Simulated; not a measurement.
**What SnGe (model cell, started as rocksalt type) distorts into**

Wanted: the energy along a soft mode of SnGe (model cell, started as rocksalt type) and the structure at the end.

Main program and level: unnamed code; DFT PBEsol, scalar-relativistic, plane waves, PAW; PAW set soft_1.

The structure was built from a prototype and need not be the compound's stable phase.

### Step 1. The starting structure

It takes space group Fm-3m (No. 225, cubic). Conventional cell: a = 5.704 Å, b = 5.704 Å, c = 5.704 Å, α = 90.00°, β = 90.00°, γ = 90.00°. Nearest to Ge lie 6 Sn at 2.85 Å. Nearest to Sn lie 6 Ge at 2.85 Å. Farther neighbours are not listed.

As a file:

```cif
data_structure
_symmetry_space_group_name_H-M 'P 1'
_symmetry_Int_Tables_number 1
_cell_length_a 4.0334
_cell_length_b 4.0334
_cell_length_c 4.0334
_cell_angle_alpha 60.000
_cell_angle_beta 60.000
_cell_angle_gamma 60.000
_cell_volume 46.40
loop_
_atom_site_label
_atom_site_type_symbol
_atom_site_fract_x
_atom_site_fract_y
_atom_site_fract_z
_atom_site_occupancy
Ge1 Ge 0.00000 0.00000 0.00000 1
Sn2 Sn 0.50000 0.50000 0.50000 1
```

### Step 2. Phonons on a q mesh

The cell comes from relaxations at this level that are not shown. Stability and thermal properties need the whole zone. Linear response on a 4×4×4 q mesh gives force constants as far as a supercell of that size would.

input.yaml

```yaml
crystal:
  lattice:
    - [0.0, 2.8520754066, 2.8520754066]
    - [2.8520754066, 0.0, 2.8520754066]
    - [2.8520754066, 2.8520754066, 0.0]
  atoms:
    - { symbol: Ge, position: [0.0, 0.0, 0.0] }
    - { symbol: Sn, position: [0.5, 0.5, 0.5] }
kpoints:
  mp_grid: { grid: [12, 12, 12] }
hamiltonian:
  xc: pbesol
  pseudopotentials: { kind: paw, paw: { folder: soft_1 }, xc_functional: pbe }
scf:
  occupations: { method: methfessel_paxton, width: 0.2 }
output:
  eigenvalues: true
phonons:
  method: dfpt
  qmesh: [4, 4, 4]
  temperatures: { t_max: 1000, t_step: 50 }
  qpath:
    path:
      - [[0.0, 0.0, 0.0], [0.5, 0.0, 0.5], [0.625, 0.25, 0.625]]
      - [[0.375, 0.375, 0.75], [0.0, 0.0, 0.0], [0.5, 0.5, 0.5], [0.5, 0.25, 0.75], [0.5, 0.0, 0.5]]
    npoints: 10
```

Launch:

```sh
$ dft run input.yaml --threads 4 --pin off --max-ram 10240MiB --backend cpu --events-out ev --progress --plain --runs-dir out
```

Numbers of over 12 decimals in the logs are rounded to 6 here.

The log of the run:

```text
Engine: dft, aarch64-unknown-linux-gnu
Pseudopotentials: kind: paw
Pseudopotential: Ge, paw, valence charge 14, recommended cutoff 420 eV (normal), soft_1/Ge.paw
Pseudopotential: Sn, paw, valence charge 14, recommended cutoff 420 eV (normal), soft_1/Sn.paw
Functional definition: PBEsol
  exchange = pbesol_x
  correlation = pbesol_c
Crystal: 2 atoms, lattice volume = 46.399 Å³
Basis set: ecut = 420 eV, 893 PW (Γ), exchange–correlation on 54×54×54 points (8 copies of the dense FFT grid, shifted against one another)
Bands: 18, of which v1, the nominal top of the filled ones, is band 14 counted from 1 (13 counted from 0)
Symmetry: 48 space group operations
k-points: 72 of 1728
Non-local potential: Ge, projectors of the file, l = 0: 2, l = 1: 2, l = 2: 3, l = 3: 1
Non-local potential: Sn, projectors of the file, l = 0: 2, l = 1: 2, l = 2: 2, l = 3: 1
PAW form: soft (Blöchl's): semilocal exchange-correlation on the pseudo side does not see the compensation charge
PAW frozen core: Ge, regenerated for the run's functional, and the local potential with it (the file was generated under x = pbe(κ = 0.804, μ = 0.219515), c = pbe(β = 0.066725))
PAW frozen core: Sn, regenerated for the run's functional, and the local potential with it (the file was generated under x = pbe(κ = 0.804, μ = 0.219515), c = pbe(β = 0.066725))
PAW one-centre angular grid: Ge, 590 points (default); XC on 64 Gauss nodes
PAW one-centre angular grid: Sn, 590 points (default); XC on 64 Gauss nodes
Initial density: superposition of atomic densities (chi_scale 0.1, normalization cell, long waves kept (reshape's long-wave potential 0.00 eV rms))
Initial wavefunctions: pseudopotential atomic-orbital guess
Functional: x = pbesol(κ = 0.804, μ = 0.123457), c = pbesol(β = 0.046)
SCF iter   1: F=—  HF=-10203.123760 eV  |F-HF|=—  |Δ(HF+E_count)|=         —  Δρ=1.71e-2  dr2=1.23e-1  ethr=3.10e-3  ⟨swp⟩=5.6  Hψ=6301  notcnv=0
preconditioner: auto → Kerker (q_TF=auto, 2.508 Å⁻¹)  [metal: Δε(μ)=0.085 eV  Ē_g=21.572 eV  σ=0.200 eV  W_gap=0.33  n_scr=14 (ndim 8)  ℏωp=28.8 eV  f_vac=0.000  D(μ)=1.37/eV (n_scr^D=14)]
SCF iter   2: F=—  HF=-10203.107238 eV  |F-HF|=—  |Δ(HF+E_count)|=   1.65e-2  S|Δr|=    0.00e0  Δρ=1.09e-2  dr2=4.79e-2  ethr=4.41e-4  ⟨swp⟩=1.1  Hψ=1883  notcnv=0
SCF iter   3: F=—  HF=-10203.103818 eV  |F-HF|=—  |Δ(HF+E_count)|=   3.42e-3  S|Δr|=    0.00e0  Δρ=2.06e-3  dr2=1.70e-3  ethr=1.71e-4  ⟨swp⟩=2.5  Hψ=2102  notcnv=0
SCF iter   4: F=—  HF=-10203.103242 eV  |F-HF|=—  |Δ(HF+E_count)|=   5.76e-4  S|Δr|=    0.00e0  Δρ=7.19e-4  dr2=2.11e-4  ethr=6.07e-6  ⟨swp⟩=2.0  Hψ=2214  notcnv=0
SCF iter   5: F=—  HF=-10203.103210 eV  |F-HF|=—  |Δ(HF+E_count)|=   3.21e-5  S|Δr|=    0.00e0  Δρ=2.91e-4  dr2=4.07e-5  ethr=7.53e-7  ⟨swp⟩=2.0  Hψ=2291  notcnv=0
SCF iter   6: F=—  HF=-10203.103231 eV  |F-HF|=—  |Δ(HF+E_count)|=   2.11e-5  S|Δr|=    0.00e0  Δρ=6.42e-5  dr2=2.71e-6  ethr=1.45e-7  ⟨swp⟩=2.0  Hψ=1577  notcnv=0
SCF iter   7: F=—  HF=-10203.103229 eV  |F-HF|=—  |Δ(HF+E_count)|=   1.93e-6  S|Δr|=    0.00e0  Δρ=1.00e-5  dr2=4.61e-8  ethr=9.68e-9  ⟨swp⟩=3.0  Hψ=2344  notcnv=0
SCF iter   8: F=—  HF=-10203.103229 eV  |F-HF|=—  |Δ(HF+E_count)|=   1.82e-8  S|Δr|=    0.00e0  Δρ=2.63e-6  dr2=3.47e-9  ethr=1.65e-10  ⟨swp⟩=2.1  Hψ=2283  notcnv=0
SCF iter   9: F=—  HF=-10203.103229 eV  |F-HF|=—  |Δ(HF+E_count)|=  7.95e-10  S|Δr|=    0.00e0  Δρ=5.51e-7  dr2=1.34e-10  ethr=1.24e-11  ⟨swp⟩=2.0  Hψ=1938  notcnv=0
SCF iter  10: F=—  HF=-10203.103229 eV  |F-HF|=—  |Δ(HF+E_count)|=  4.73e-11  S|Δr|=    0.00e0  Δρ=1.00e-7  dr2=4.06e-12  ethr=1.00e-12  ⟨swp⟩=4.5  Hψ=6267  notcnv=0
SCF iter  11: F=-10203.103229 eV  HF=-10203.103229 eV  |F-HF|=1.82e-12  |Δ(HF+E_count)|=  1.82e-12  S|Δr|=    0.00e0  Δρ=1.43e-8  dr2=5.70e-14  ethr=1.00e-12  ⟨swp⟩=5.7  Hψ=4985  notcnv=0
SCF 1 converged in 11 iterations: F = -10203.103229 eV  dr2 = 5.70e-14
  greatest PAW one-centre occupation: 0.998 electrons in one spin orbital (limit 2), on the Ge atom at site 0 (counted from 0), in its partial waves of l = 2
Initial density: read from a saved state, or passed on in memory by an earlier SCF of this step, an earlier step, the calling program or the single point that the run made first
iter 1 solved again at ethr=1.76e-7 eV; its pass at ethr=3.10e-3 eV (dr2=4.92e-5 eV) is discarded
SCF iter   1: F=—  HF=-10203.103227 eV  |F-HF|=—  |Δ(HF+E_count)|=         —  Δρ=1.35e-6  dr2=4.21e-10  ethr=1.76e-7  ⟨swp⟩=2.9  Hψ=9461  notcnv=0
eigensolver tolerance schedule: the retry pair's looser diagonalisation over-reported the residual by 116806.17 of it (diagonalisation noise at an unbounded share of the residual, at the tolerance the schedule requests for it); recorded, not acted on — ethr = c·dr2/N_el stays at c = 1.0e-1
preconditioner: auto → Kerker (q_TF=auto, 2.508 Å⁻¹)  [metal: Δε(μ)=0.041 eV  Ē_g=21.912 eV  σ=0.200 eV  W_gap=0.17  n_scr=14 (ndim 8)  ℏωp=28.8 eV  f_vac=0.000  D(μ)=1.30/eV (n_scr^D=14)]
SCF iter   2: F=—  HF=-10203.103229 eV  |F-HF|=—  |Δ(HF+E_count)|=   2.00e-6  S|Δr|=    0.00e0  Δρ=8.47e-7  dr2=1.80e-10  ethr=1.50e-12  ⟨swp⟩=3.9  Hψ=3557  notcnv=0
SCF iter   3: F=—  HF=-10203.103229 eV  |F-HF|=—  |Δ(HF+E_count)|=  1.86e-10  S|Δr|=    0.00e0  Δρ=5.06e-7  dr2=6.23e-11  ethr=1.00e-12  ⟨swp⟩=3.0  Hψ=2245  notcnv=0
SCF iter   4: F=—  HF=-10203.103229 eV  |F-HF|=—  |Δ(HF+E_count)|=  4.73e-11  S|Δr|=    0.00e0  Δρ=3.15e-7  dr2=2.36e-11  ethr=1.00e-12  ⟨swp⟩=1.0  Hψ=1296  notcnv=0
SCF iter   5: F=—  HF=-10203.103229 eV  |F-HF|=—  |Δ(HF+E_count)|=  1.46e-11  S|Δr|=    0.00e0  Δρ=2.15e-7  dr2=1.07e-11  ethr=1.00e-12  ⟨swp⟩=2.1  Hψ=2669  notcnv=0
SCF iter   6: F=-10203.103229 eV  HF=-10203.103229 eV  |F-HF|=1.64e-11  |Δ(HF+E_count)|=    0.00e0  S|Δr|=    0.00e0  Δρ=1.75e-7  dr2=7.26e-12  ethr=1.00e-12  ⟨swp⟩=2.0  Hψ=2308  notcnv=0
SCF 2 converged in 6 iterations: F = -10203.103229 eV  dr2 = 7.26e-12
phonons: the bands overlap, so this run is a metal and interpolates without the dipole-dipole term. If the crystal is really an insulator or semiconductor, its LO-TO splitting is missing
NSCF: frozen V_eff on 72 k-points
NSCF: frozen V_eff on 163 k-points
DFPT response loops at q = (0, 0, 0) (fractional): preconditioner auto → Kerker (q_TF=auto, 2.508 Å⁻¹) (partly filled bands, converged f_vac=0.000); β = 1.00, the filter's whole step (`scf.mixing.beta` (0.50) is not read by the response loops under this deck's `scf.mixing.preconditioner`; to damp them name `kerker` or `kerker_dos`, under which they read `scf.mixing.beta`, and type it under 1.00, their step now; both keys bind the ground state too); Broyden in place of MSR1
NSCF: frozen V_eff on 1872 k-points
DFPT response loops at q = (0, 0, 0.25) (fractional): mixed as the last ones told, above
NSCF: frozen V_eff on 952 k-points
DFPT response loops at q = (0, 0, -0.5) (fractional): mixed as the last ones told, above
NSCF: frozen V_eff on 1020 k-points
DFPT response loops at q = (0, 0.25, 0.25) (fractional): mixed as the last ones told, above
NSCF: frozen V_eff on 3456 k-points
DFPT response loops at q = (0, 0.25, -0.5) (fractional): mixed as the last ones told, above
NSCF: frozen V_eff on 1872 k-points
DFPT response loops at q = (0, 0.25, -0.25) (fractional): mixed as the last ones told, above
NSCF: frozen V_eff on 560 k-points
DFPT response loops at q = (0, -0.5, -0.5) (fractional): mixed as the last ones told, above
NSCF: frozen V_eff on 1020 k-points
DFPT response loops at q = (0.25, -0.5, -0.25) (fractional): mixed as the last ones told, above
SCF converged after 11 iterations
Stability not checked: this state was not tested for a lower state beside it, because cold or Methfessel-Paxton smearing, or corrected tetrahedra, fill the levels in a way that the test cannot read (fill_not_monotonic; see scf.lower_state_search)
Free energy (F): -10203.103229 eV
Harris-Foulkes:  -10203.103229 eV  (|F-HF|=1.82e-12)
Internal energy: -10203.101960 eV  (E = F + TS)
E sigma→0 (E₀):  -10203.102912 eV
Entropy (-TS):   -0.001270 eV (-0.635 meV/atom)
Fermi energy:    10.458772 eV
--- Per-component energies (eV) ---
  E_band       = -204.348665
  E_kinetic    = 260.719412
  E_local      = -3046.018243  (includes V_loc(G=0)·N_el)
  E_nonlocal   = 363.804198
  E_hartree    = 1486.650378
  E_xc         = -196.436319
  E_vxc        = -146.284021  (∫ρ·V_xc dr)
  E_paw        = -6265.317762  (= ΣΔE_a)
  E_vpaw       = -609.871081  (= ΣTr[D̂ρ^β])
  E_aug_tail   = 0.000308  (compensation charges beyond the density's cutoff)
  E_ewald      = -2807.706709
  E_core_change = 1.202777  (= ΣΔE_core)
  E_smearing   = -0.001270  (= −TS)
  E_closure    = -0.000000  (closes the sum)
  Σ components = -10203.103229   (vs F -10203.103229, Δ=0.00e0)
--- Band table (eV; the first three rows and the last of 72) ---
  k-point 0: bands = [... 10 lower, -1.5639, 9.9528, 10.6243, 10.6243, 10.6243, 16.6574, 16.6574, 16.6574]
  k-point 1: bands = [... 10 lower, -1.4697, 8.8264, 10.6277, 10.6277, 11.5020, 16.0968, 16.0968, 16.1704]
  k-point 2: bands = [... 10 lower, -1.1876, 7.3275, 10.6528, 10.6528, 12.2191, 15.0823, 15.0823, 15.4995]
  k-point 71: bands = [... 10 lower, 2.5536, 3.6511, 6.2371, 6.2371, 12.9033, 13.2862, 17.1104, 17.1104]
--- Phonons (Γ-DFPT): 2 representative perturbations + reference (Σ response iterations 6) ---
  ASR residual: 1.485e-5 → 0.000e0 eV/Å²; symmetrization residual: 9.773e-6 eV/Å²
  ASR residual per site (eV/Å²): 1.48e-5 5.27e-6
  Γ frequencies (cm⁻¹): 0.00 0.00 0.00 137.25 137.25 137.25
--- Phonons (arbitrary-q DFPT): 8 irreducible q on the 4×4×4 mesh ---
  q = [0.0000, 0.0000, 0.0000] (star 1, of the zone-centre solve; hermiticity 6.26e-6, symmetrization 4.65e-12): -0.00 0.00 0.00 137.25 137.25 137.25
  q = [0.0000, 0.0000, 0.2500] (star 8, 2 solved perturbations on 936 of 1728 k-point pairs; hermiticity 2.60e-6, symmetrization 4.21e-12): 57.21 57.21 77.83 102.55 102.55 108.73
  q = [0.0000, 0.0000, -0.5000] (star 4, 2 solved perturbations on 476 of 1728 k-point pairs; hermiticity 5.73e-12, symmetrization 3.15e-12): 91.52 91.52 108.55 108.55 115.83 129.42
  q = [0.0000, 0.2500, 0.2500] (star 6, 4 solved perturbations in 1608 linear systems a pass and spin channel, the states on 510 of 1728 k-point pairs; hermiticity 2.58e-6, symmetrization 1.61e-12): 12.26 12.26 95.19 109.02 142.88 142.88
  q = [0.0000, 0.2500, -0.5000] (star 24, 4 solved perturbations in 5328 linear systems a pass and spin channel, the states on 1728 of 1728 k-point pairs; hermiticity 5.98e-6, symmetrization 2.70e-12): 56.14 68.41 74.03 126.33 133.50 148.79
  q = [0.0000, 0.2500, -0.2500] (star 12, 4 solved perturbations in 2892 linear systems a pass and spin channel, the states on 936 of 1728 k-point pairs; hermiticity 6.85e-6, symmetrization 5.60e-12): 35.83 78.66 103.06 103.09 120.20 138.17
  q = [0.0000, -0.5000, -0.5000] (star 3, 4 solved perturbations in 886 linear systems a pass and spin channel, the states on 280 of 1728 k-point pairs; hermiticity 1.19e-5, symmetrization 1.19e-11): -11.47 -11.47 37.85 153.57 153.63 153.63
  q = [0.2500, -0.5000, -0.2500] (star 6, 4 solved perturbations in 1544 linear systems a pass and spin channel, the states on 510 of 1728 k-point pairs; hermiticity 6.30e-6, symmetrization 5.77e-12): 37.29 37.29 97.65 120.29 147.48 147.48
  sum rule: each row above includes the acoustic sum rule's correction from the zone centre's row sums; it moved no ω² by more than (0.24 cm⁻¹)²
  mesh force constants: q→R imaginary residual 7.88e-18; ASR residual 1.485e-5 → 0.000e0 eV/Å²; symmetrization residual 2.665e-15 eV/Å²
  interpolated dispersion: 62 rows × 6 modes
  density of states and harmonic sums: on the 20×20×20 q-mesh, interpolated from the force constants of a 4×4×4 supercell (no non-analytic term)
  largest difference from the sums on the solved wave vectors: F 2.50e-2 eV, S 3.27e-5 and C_V 7.76e-6 eV/K
  zero-point energy: 0.035631 eV/cell   skipped modes (ω ≤ 0): 27, of them read as no rigid motion or as one in doubt: 24 (5.025e-2 modes/cell left out, lowest -18.60 cm⁻¹)   left out of the sums: 8.44e-3 of the cell's modes: C_V's classical limit lies that fraction below 3 k_B per atom; for a crystal, a wire or a layer, F and S can be off by more, and a phonons.interpolated_qmesh denser along its periods is the remedy for the sampling
```

The job ended after 4.5 min (4 threads of Arm Neoverse V2, shared host; peak memory 3.4 GiB).

This step gave:

- volume per atom: 23.20 Å³
- gap on the k-mesh: 0 eV
- sum-rule residual before enforcement: 1.48e-5 eV/Å²
- lowest frequency on the path: -18.60 cm⁻¹
- point group: m-3m
- highest frequency on the path or at a solved wavevector: 158.7 cm⁻¹
- highest optical mode at the zone centre (no LO-TO term): 137.2 cm⁻¹
- lowest optical zone-centre mode: 137.2 cm⁻¹
- lowest mode on the q mesh (acoustic modes at Γ apart): -11.47 cm⁻¹

Frequencies (cm⁻¹) solved at each irreducible wavevector; negative means imaginary. Frequencies by wavevector, by row:

| q in reciprocal lattice units | star | mode 1 | mode 2 | mode 3 | mode 4 | mode 5 | mode 6 |
| --- | --- | --- | --- | --- | --- | --- | --- |
| 0 0 0 | 1 | 0 | 0 | 0 | 137.2 | 137.2 | 137.2 |
| 0 0 0.25 | 8 | 57.2 | 57.2 | 77.8 | 102.5 | 102.5 | 108.7 |
| 0 0 -0.5 | 4 | 91.5 | 91.5 | 108.5 | 108.5 | 115.8 | 129.4 |
| 0 0.25 0.25 | 6 | 12.3 | 12.3 | 95.2 | 109 | 142.9 | 142.9 |
| 0 0.25 -0.5 | 24 | 56.1 | 68.4 | 74 | 126.3 | 133.5 | 148.8 |
| 0 0.25 -0.25 | 12 | 35.8 | 78.7 | 103.1 | 103.1 | 120.2 | 138.2 |
| 0 -0.5 -0.5 | 3 | -11.5 | -11.5 | 37.9 | 153.6 | 153.6 | 153.6 |
| 0.25 -0.5 -0.25 | 6 | 37.3 | 37.3 | 97.7 | 120.3 | 147.5 | 147.5 |

Interpolated from a 4×4×4 q mesh. Phonon branches along the path, in cm⁻¹:

| point | branch 1 | branch 2 | branch 3 | branch 4 | branch 5 | branch 6 |
| --- | --- | --- | --- | --- | --- | --- |
| Γ | 0 | 0 | 0 | 137 | 137 | 137 |
| halfway | 12 | 12 | 95 | 109 | 143 | 143 |
| X | -12 | -12 | 38 | 154 | 154 | 154 |
| halfway | 30 | 38 | 38 | 145 | 147 | 156 |
| U | 39 | 57 | 75 | 126 | 134 | 159 |
| jump to K | 39 | 57 | 75 | 126 | 134 | 159 |
| halfway | 30 | 81 | 89 | 92 | 110 | 126 |
| Γ | 0 | 0 | 0 | 137 | 137 | 137 |
| halfway | 57 | 57 | 78 | 102 | 102 | 109 |
| L | 92 | 92 | 109 | 109 | 116 | 129 |
| halfway | 66 | 70 | 99 | 111 | 138 | 140 |
| W | 37 | 37 | 98 | 120 | 148 | 148 |
| halfway | 16 | 39 | 65 | 139 | 143 | 157 |
| X | -12 | -12 | 38 | 154 | 154 | 154 |

The phonon branches as a text plot (rows in cm⁻¹):

```
    155 |        ***********                                *****
    148 |       * **   *    *                           ****  **
    140 |*     * *      **   **       **             ***    ***
    133 | *****          **    *    **  **       *****      **
    125 |       *         ***** *****          **  **
    118 |  *               *   *  **      *   *  **     ****
    111 |   *  *            *   ****       *** *********
    103 |                   ****            *  **  ***
     96 |    ****              * *           **       ******
     89 |    **            *    *            * *****
     81 |        *           *****          * *     *       *
     74 |                 * *                *       *       *
     66 |   *     **     * *     *         *          *
     59 |                 *       **        *          *
     52 |           *   **                              *     *
     44 |  *            *         **      **
     37 |            ***********    *                    ********
     29 |              *        *        **                 *  *
     22 | *                      *****                       *
     15 |  *****      *             *   **
      7 | *           *              *  *                     * *
      0 |*                            **
     -8 |       *                                              **
    -15 |        *****
         Γ           X  U|K            Γ         L        W     X
```

Symmetry leaves 8 wavevectors to solve. The lowest mode among them, the acoustic zeros apart, lies at q = (0, -0.5, -0.5) and is imaginary, 11.5i cm⁻¹, so the energy falls along it. Between them the interpolated path dips to 19i cm⁻¹.

### Step 3. The mode frozen in, largest atomic shift 0 Å

The mode followed lies at q = (0, -0.5, -0.5) with frequency 11.5i cm⁻¹ and is 2-fold degenerate, the softest among the wavevectors solved. At small amplitude the distorted cell has space group no. 11 by a symmetry search on the positions. The undistorted cell that holds it gives the zero of energy on the same k mesh.

System of this step: SnGe (model cell, started as rocksalt type). It takes space group Fm-3m (No. 225, cubic). The conventional cell has a = 5.704 Å, b = 5.704 Å, c = 5.704 Å, α = 90.00°, β = 90.00°, γ = 90.00°. Ge has 6 Sn at 2.85 Å nearest. Sn has 6 Ge at 2.85 Å nearest. Farther neighbours are not listed.

input.yaml, the sections that differ from step 2:

```yaml
crystal:
  lattice:
    - [0.0, -2.8520754066, -2.8520754066]
    - [0.0, 2.8520754066, -2.8520754066]
    - [5.7041508132, 0.0, 0.0]
  atoms:
    - { symbol: Ge, position: [0.5, 0.5, 0.5] }
    - { symbol: Ge, position: [0.0, 0.0, 0.0] }
    - { symbol: Sn, position: [0.5, 0.5, 0.0] }
    - { symbol: Sn, position: [0.0, 0.0, 0.5] }
kpoints:
  mp_grid: { grid: [10, 10, 8] }
output:
  forces: true
  stress: true
  eigenvalues: true
# hamiltonian, scf: as in step 2
# phonons: removed
```

The log of the run:

```text
[...]
Crystal: 4 atoms, lattice volume = 92.799 Å³
Basis set: ecut = 420 eV, 1827 PW (Γ), exchange–correlation on 54×54×80 points (8 copies of the dense FFT grid, shifted against one another)
Bands: 34, of which v1, the nominal top of the filled ones, is band 28 counted from 1 (27 counted from 0)
Symmetry: 32 space group operations
[...]
k-points: 105 of 800
[...]
k-point 0: bands = [... 24 lower, 7.9884, 7.9884, 9.9547, 10.6258, 10.6258, 10.6271, 13.3686, 16.6571, ... 2 higher]
  k-point 1: bands = [... 24 lower, 8.0582, 8.0582, 9.1293, 10.4636, 10.4636, 11.6124, 13.4325, 15.6077, ... 2 higher]
  k-point 2: bands = [... 24 lower, 8.2001, 8.2646, 8.2646, 10.0545, 10.0545, 12.9822, 13.6236, 13.8088, ... 2 higher]
  k-point 104: bands = [... 24 lower, 6.2375, 6.2375, 6.2375, 6.2375, 12.9065, 12.9065, 13.2856, 13.2856, ... 2 higher]
[key lines of the parts left out:]
SCF converged after 8 iterations
Free energy (F): -20406.207563 eV
Fermi energy:    10.418955 eV
P = ⅓ Tr σ = 0.0482 GPa (0.482 kbar)
```

Run time: 4 s. Hardware: 4 threads; peak memory 0.54 GiB.

Numbers from this step:

- pressure: 0.04817 GPa
- energy from the undistorted cell: 0 meV/atom

The run ends at a pressure of 0.05 GPa.

(Continued in part 2 of 3.)

[Logs are printed without paths, hosts, clocks, repeated set-up lines and the standing remarks that a program may print on its own settings, such as how far it seeks lower states.]

[Hosts, paths, dates, database ids (printed as entryN), source tags and the programs' standing remarks are cut or masked in the printed files.]
